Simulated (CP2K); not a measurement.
# Core excitations of methyl isocyanide, part 2 of 3

Where do the core excitations of methyl isocyanide lie (N K and C K edges), and which settings decide that?

CP2K 2026.2; core excitations of methyl isocyanide by linear-response TDDFT with core-valence separation.

So far. Step 2 (Relaxing the start structure): The optimisation converged. Bond lengths (Å): C1–N2 1.422, N2–C3 1.181, C–H 1.097. Step 4 (GW2X correction, N K edge): Against PBEh(45%) in aug-cc-pVTZ, the leading line moves by +3.56 eV, to 400.29 eV.

## 6. GW2X correction, C K edge

Level of this step: core excitations by linear-response TDDFT with core-valence separation, all-electron GAPW, PBEh(45%), GW2X correction of the core level (CP2K).

Changed: GW2X switched on. The orbitals of the earlier run with this functional and basis are copied in, so most of the SCF is skipped.

run.inp reads:

```
&GLOBAL
  PROJECT mol
  RUN_TYPE ENERGY
  PRINT_LEVEL LOW
  PREFERRED_DIAG_LIBRARY SCALAPACK
&END GLOBAL
&FORCE_EVAL
  &DFT
    BASIS_SET_FILE_NAME EMSL_BASIS_SETS
    POTENTIAL_FILE_NAME POTENTIAL
    AUTO_BASIS RI_XAS MEDIUM
    CHARGE 0
    &MGRID
      CUTOFF 300
      REL_CUTOFF 50
      NGRIDS 5
    &END MGRID
    &QS
      METHOD GAPW
    &END QS
    &POISSON
      PERIODIC NONE
      PSOLVER WAVELET
    &END POISSON
    &SCF
      SCF_GUESS RESTART
      EPS_SCF 1.0E-07
      MAX_SCF 60
    &END SCF
    &XC
      &XC_FUNCTIONAL
        &HYB_GGA_XC_PBEH
          _BETA 0.45
        &END HYB_GGA_XC_PBEH
      &END XC_FUNCTIONAL
      &HF
        FRACTION 0.45
        &MEMORY
          MAX_MEMORY 3600
        &END MEMORY
      &END HF
    &END XC
    &XAS_TDP
      &DONOR_STATES
        DEFINE_EXCITED BY_INDEX
        ATOM_LIST 1 3
        STATE_TYPES 1s 1s
        N_SEARCH 3
        LOCALIZE
      &END DONOR_STATES
      TAMM_DANCOFF T
      N_EXCITED 30
      GRID C 150 200
      &KERNEL
        RI_REGION 3
        &XC_FUNCTIONAL
          &HYB_GGA_XC_PBEH
            _BETA 0.45
          &END HYB_GGA_XC_PBEH
        &END XC_FUNCTIONAL
        &EXACT_EXCHANGE
          FRACTION 0.45
        &END EXACT_EXCHANGE
      &END KERNEL
      &GW2X
      &END GW2X
    &END XAS_TDP
    &LOCALIZE
    &END LOCALIZE
  &END DFT
  &SUBSYS
    &CELL
      ABC 11 11 11
      PERIODIC NONE
    &END CELL
    &TOPOLOGY
      &CENTER_COORDINATES
      &END CENTER_COORDINATES
    &END TOPOLOGY
    &COORD
      C    -0.484129    0.007058   -0.001811
      N     0.937717   -0.009070    0.008259
      C     2.118518   -0.032797    0.009679
      H    -0.858534   -0.697918   -0.755036
      H    -0.869492   -0.282339    0.984137
      H    -0.844080    1.015067   -0.245228
    &END COORD
    &KIND C
      BASIS_SET aug-cc-pVTZ
      POTENTIAL ALL
    &END KIND
    &KIND N
      BASIS_SET aug-cc-pVTZ
      POTENTIAL ALL
    &END KIND
    &KIND H
      BASIS_SET aug-cc-pVTZ
      POTENTIAL ALL
    &END KIND
  &END SUBSYS
&END FORCE_EVAL
```

The run is started by

```console
$ OMP_NUM_THREADS=2 cp2k.psmp -i run.inp -o run.out
```

Numbers of over 12 decimals in the logs are rounded to 6 here.

Output:

```text
 [... SCF ...]
 Total energy:                                              -132.608467
 [...]
  # Start of calculations for donor state of type 1s for atom   1 of kind C
    The following localized MO(s) have been associated with the donor state(s)
    based on the overlap with the components of a minimal STO basis:
                                             Spin   MO index     overlap(sum)
                                                1          2          1.00364
[...]
4                        0.000002
      Final GW2X shift for this donor MO (eV):   5.766008
    Calculations done:
    First singlet XAS excitation energy (eV):                287.036255
    Ionization potentials for XPS (GW2X):                    292.608597
  !===========================================================================!
  !     End of TDDFPT driven X-rays absorption spectroscopy calculations      !
  !===========================================================================!
 ENERGY| Total FORCE_EVAL ( QS ) energy [hartree]           -131.933342
```

It took 25 s on 2 threads of Arm Neoverse V2, shared host; peak memory 2.6 GiB.

The closing ENERGY line (-131.933 Ha) differs from the SCF total energy (-132.608 Ha); it is printed after the GW2X step and isn't used here.

Against PBEh(45%) in aug-cc-pVTZ, the leading lines move by +5.41 eV (C1, to 290.84) and +5.77 eV (C3, to 287.04).

| atom | GW2X shift (eV) | core ionisation energy (eV) | leading line (eV) | term value (eV) |
| --- | --- | --- | --- | --- |
| C1 | 5.41 | 293.12 | 290.84 | 2.28 |
| C3 | 5.77 | 292.61 | 287.04 | 5.57 |

## 7. Another functional, N K edge

Changed: functional from PBEh(45%) to PBE.

run.inp reads:

```
&GLOBAL
  PROJECT mol
  RUN_TYPE ENERGY
  PRINT_LEVEL LOW
  PREFERRED_DIAG_LIBRARY SCALAPACK
&END GLOBAL
&FORCE_EVAL
  &DFT
    BASIS_SET_FILE_NAME EMSL_BASIS_SETS
    POTENTIAL_FILE_NAME POTENTIAL
    AUTO_BASIS RI_XAS MEDIUM
    CHARGE 0
    &MGRID
      CUTOFF 300
      REL_CUTOFF 50
      NGRIDS 5
    &END MGRID
    &QS
      METHOD GAPW
    &END QS
    &POISSON
      PERIODIC NONE
      PSOLVER WAVELET
    &END POISSON
    &SCF
      SCF_GUESS ATOMIC
      EPS_SCF 1.0E-07
      MAX_SCF 60
    &END SCF
    &XC
      &XC_FUNCTIONAL
        &PBE
        &END PBE
      &END XC_FUNCTIONAL
    &END XC
    &XAS_TDP
      &DONOR_STATES
        DEFINE_EXCITED BY_INDEX
        ATOM_LIST 2
        STATE_TYPES 1s
        N_SEARCH 3
        LOCALIZE
      &END DONOR_STATES
      TAMM_DANCOFF T
      N_EXCITED 30
      GRID N 150 200
      &KERNEL
        RI_REGION 3
        &XC_FUNCTIONAL
          &PBE
          &END PBE
        &END XC_FUNCTIONAL
      &END KERNEL
    &END XAS_TDP
    &LOCALIZE
    &END LOCALIZE
  &END DFT
  &SUBSYS
    &CELL
      ABC 11 11 11
      PERIODIC NONE
    &END CELL
    &TOPOLOGY
      &CENTER_COORDINATES
      &END CENTER_COORDINATES
    &END TOPOLOGY
    &COORD
      C    -0.484129    0.007058   -0.001811
      N     0.937717   -0.009070    0.008259
      C     2.118518   -0.032797    0.009679
      H    -0.858534   -0.697918   -0.755036
      H    -0.869492   -0.282339    0.984137
      H    -0.844080    1.015067   -0.245228
    &END COORD
    &KIND C
      BASIS_SET aug-cc-pVTZ
      POTENTIAL ALL
    &END KIND
    &KIND N
      BASIS_SET aug-cc-pVTZ
      POTENTIAL ALL
    &END KIND
    &KIND H
      BASIS_SET aug-cc-pVTZ
      POTENTIAL ALL
    &END KIND
  &END SUBSYS
&END FORCE_EVAL
```

Output:

```text
 [... SCF ...]
 Total energy:                                              -132.593768
 [...]
  # Start of calculations for donor state of type 1s for atom   2 of kind N
    The following localized MO(s) have been associated with the donor state(s)
    based on the overlap with the components of a minimal STO basis:
                                             Spin   MO index     overlap(sum)
                                                1          1          1.00572
    The next best overlap for spin 1 is 0.00000 for MO with index    1
    Mulliken population analysis retricted to the associated MO(s) yields:
                                                  Spin  MO index     charge
                                                     1         1      1.007
    Calculations done:
    First singlet XAS excitation energy (eV):                381.005900
  !===========================================================================!
  !     End of TDDFPT driven X-rays absorption spectroscopy calculations      !
  !===========================================================================!
 ENERGY| Total FORCE_EVAL ( QS ) energy [hartree]           -132.593768
```

Elapsed: 18 s, on 2 threads; peak memory 1.1 GiB.

Against PBEh(45%) in aug-cc-pVTZ, the leading line moves by -15.40 eV, to 381.33 eV; the strength of N2's goes from 0.0836 to 0.0354. The next line of N2 over the strength cut lies 0.99 eV higher, against 3.47.

## 8. Another functional, C K edge

Changed: functional from PBEh(45%) to PBE0.

run.inp reads:

```
&GLOBAL
  PROJECT mol
  RUN_TYPE ENERGY
  PRINT_LEVEL LOW
  PREFERRED_DIAG_LIBRARY SCALAPACK
&END GLOBAL
&FORCE_EVAL
  &DFT
    BASIS_SET_FILE_NAME EMSL_BASIS_SETS
    POTENTIAL_FILE_NAME POTENTIAL
    AUTO_BASIS RI_XAS MEDIUM
    CHARGE 0
    &MGRID
      CUTOFF 300
      REL_CUTOFF 50
      NGRIDS 5
    &END MGRID
    &QS
      METHOD GAPW
    &END QS
    &POISSON
      PERIODIC NONE
      PSOLVER WAVELET
    &END POISSON
    &SCF
      SCF_GUESS ATOMIC
      EPS_SCF 1.0E-07
      MAX_SCF 60
    &END SCF
    &XC
      &XC_FUNCTIONAL
        &HYB_GGA_XC_PBEH
        &END HYB_GGA_XC_PBEH
      &END XC_FUNCTIONAL
      &HF
        FRACTION 0.25
        &MEMORY
          MAX_MEMORY 3600
        &END MEMORY
      &END HF
    &END XC
    &XAS_TDP
      &DONOR_STATES
        DEFINE_EXCITED BY_INDEX
        ATOM_LIST 1 3
        STATE_TYPES 1s 1s
        N_SEARCH 3
        LOCALIZE
      &END DONOR_STATES
      TAMM_DANCOFF T
      N_EXCITED 30
      GRID C 150 200
      &KERNEL
        RI_REGION 3
        &XC_FUNCTIONAL
          &HYB_GGA_XC_PBEH
          &END HYB_GGA_XC_PBEH
        &END XC_FUNCTIONAL
        &EXACT_EXCHANGE
          FRACTION 0.25
        &END EXACT_EXCHANGE
      &END KERNEL
    &END XAS_TDP
    &LOCALIZE
    &END LOCALIZE
  &END DFT
  &SUBSYS
    &CELL
      ABC 11 11 11
      PERIODIC NONE
    &END CELL
    &TOPOLOGY
      &CENTER_COORDINATES
      &END CENTER_COORDINATES
    &END TOPOLOGY
    &COORD
      C    -0.484129    0.007058   -0.001811
      N     0.937717   -0.009070    0.008259
      C     2.118518   -0.032797    0.009679
      H    -0.858534   -0.697918   -0.755036
      H    -0.869492   -0.282339    0.984137
      H    -0.844080    1.015067   -0.245228
    &END COORD
    &KIND C
      BASIS_SET aug-cc-pVTZ
      POTENTIAL ALL
    &END KIND
    &KIND N
      BASIS_SET aug-cc-pVTZ
      POTENTIAL ALL
    &END KIND
    &KIND H
      BASIS_SET aug-cc-pVTZ
      POTENTIAL ALL
    &END KIND
  &END SUBSYS
&END FORCE_EVAL
```

Output:

```text
 [... SCF ...]
 Total energy:                                              -132.600220
 [...]
  # Start of calculations for donor state of type 1s for atom   1 of kind C
    The following localized MO(s) have been associated with the donor state(s)
    based on the overlap with the components of a minimal STO basis:
                                             Spin   MO index     overlap(sum)
                                                1          2          1.00515
[...]
Mulliken population analysis retricted to the associated MO(s) yields:
                                                  Spin  MO index     charge
                                                     1         3      1.031
    Calculations done:
    First singlet XAS excitation energy (eV):                276.367614
  !===========================================================================!
  !     End of TDDFPT driven X-rays absorption spectroscopy calculations      !
  !===========================================================================!
 ENERGY| Total FORCE_EVAL ( QS ) energy [hartree]           -132.600220
```

Wall time 45 s (2 threads); peak memory 2.3 GiB.

Against PBEh(45%) in aug-cc-pVTZ, the leading line moves by -4.90 eV, to 276.37 eV; the strength of C3's goes from 0.1444 to 0.1097. For C1 the rule picks another line of the list in the two runs, so no shift is given. The next line of C3 over the strength cut lies 2.78 eV higher, against 4.81.

## 9. Another basis, N K edge

Changed: basis from aug-cc-pVTZ to 6-31G*.

run.inp reads:

```
&GLOBAL
  PROJECT mol
  RUN_TYPE ENERGY
  PRINT_LEVEL LOW
  PREFERRED_DIAG_LIBRARY SCALAPACK
&END GLOBAL
&FORCE_EVAL
  &DFT
    BASIS_SET_FILE_NAME EMSL_BASIS_SETS
    POTENTIAL_FILE_NAME POTENTIAL
    AUTO_BASIS RI_XAS MEDIUM
    CHARGE 0
    &MGRID
      CUTOFF 300
      REL_CUTOFF 50
      NGRIDS 5
    &END MGRID
    &QS
      METHOD GAPW
    &END QS
    &POISSON
      PERIODIC NONE
      PSOLVER WAVELET
    &END POISSON
    &SCF
      SCF_GUESS ATOMIC
      EPS_SCF 1.0E-07
      MAX_SCF 60
    &END SCF
    &XC
      &XC_FUNCTIONAL
        &HYB_GGA_XC_PBEH
          _BETA 0.45
        &END HYB_GGA_XC_PBEH
      &END XC_FUNCTIONAL
      &HF
        FRACTION 0.45
        &MEMORY
          MAX_MEMORY 3600
        &END MEMORY
      &END HF
    &END XC
    &XAS_TDP
      &DONOR_STATES
        DEFINE_EXCITED BY_INDEX
        ATOM_LIST 2
        STATE_TYPES 1s
        N_SEARCH 3
        LOCALIZE
      &END DONOR_STATES
      TAMM_DANCOFF T
      N_EXCITED 30
      GRID N 150 200
      &KERNEL
        RI_REGION 3
        &XC_FUNCTIONAL
          &HYB_GGA_XC_PBEH
            _BETA 0.45
          &END HYB_GGA_XC_PBEH
        &END XC_FUNCTIONAL
        &EXACT_EXCHANGE
          FRACTION 0.45
        &END EXACT_EXCHANGE
      &END KERNEL
    &END XAS_TDP
    &LOCALIZE
    &END LOCALIZE
  &END DFT
  &SUBSYS
    &CELL
      ABC 11 11 11
      PERIODIC NONE
    &END CELL
    &TOPOLOGY
      &CENTER_COORDINATES
      &END CENTER_COORDINATES
    &END TOPOLOGY
    &COORD
      C    -0.484129    0.007058   -0.001811
      N     0.937717   -0.009070    0.008259
      C     2.118518   -0.032797    0.009679
      H    -0.858534   -0.697918   -0.755036
      H    -0.869492   -0.282339    0.984137
      H    -0.844080    1.015067   -0.245228
    &END COORD
    &KIND C
      BASIS_SET 6-31G*
      POTENTIAL ALL
    &END KIND
    &KIND N
      BASIS_SET 6-31G*
      POTENTIAL ALL
    &END KIND
    &KIND H
      BASIS_SET 6-31G*
      POTENTIAL ALL
    &END KIND
  &END SUBSYS
&END FORCE_EVAL
```

Output:

```text
 [... SCF ...]
 Total energy:                                              -132.557940
 [...]
  # Start of calculations for donor state of type 1s for atom   2 of kind N
    The following localized MO(s) have been associated with the donor state(s)
    based on the overlap with the components of a minimal STO basis:
                                             Spin   MO index     overlap(sum)
                                                1          1          0.99856
    The next best overlap for spin 1 is 0.00000 for MO with index    1
    Mulliken population analysis retricted to the associated MO(s) yields:
                                                  Spin  MO index     charge
                                                     1         1      0.999
    Calculations done:
    First singlet XAS excitation energy (eV):                397.271535
  !===========================================================================!
  !     End of TDDFPT driven X-rays absorption spectroscopy calculations      !
  !===========================================================================!
 ENERGY| Total FORCE_EVAL ( QS ) energy [hartree]           -132.557940
```

Run time: 12 s. Hardware: 2 threads; peak memory 0.97 GiB; 20 s of CPU time.

Against PBEh(45%) in aug-cc-pVTZ, the leading line moves by +0.54 eV, to 397.27 eV; the strength of N2's goes from 0.0836 to 0.0791. The next line of N2 over the strength cut lies 3.94 eV higher, against 3.47.

| atom | energy (eV) | states | strength, one atom |
| --- | --- | --- | --- |
| N2 (bonded to 2 C) | 397.27 | 2 | 0.0791 |
|  | 401.21 | 1 | 0.0206 |
|  | 403.39 | 2 | 0.0105 |
|  | 408.11 | 1 | 0.0089 |

(Continued in part 3 of 3.)

[Banner, clock and machine lines of the logs are left out without a mark of their own.]

[Logs are printed without paths, hosts, clocks, repeated set-up lines and the standing remarks that a program may print on its own settings, such as how far it seeks lower states.]

[Hosts, paths, dates, database ids (printed as entryN), source tags and the programs' standing remarks are cut or masked in the printed files.]
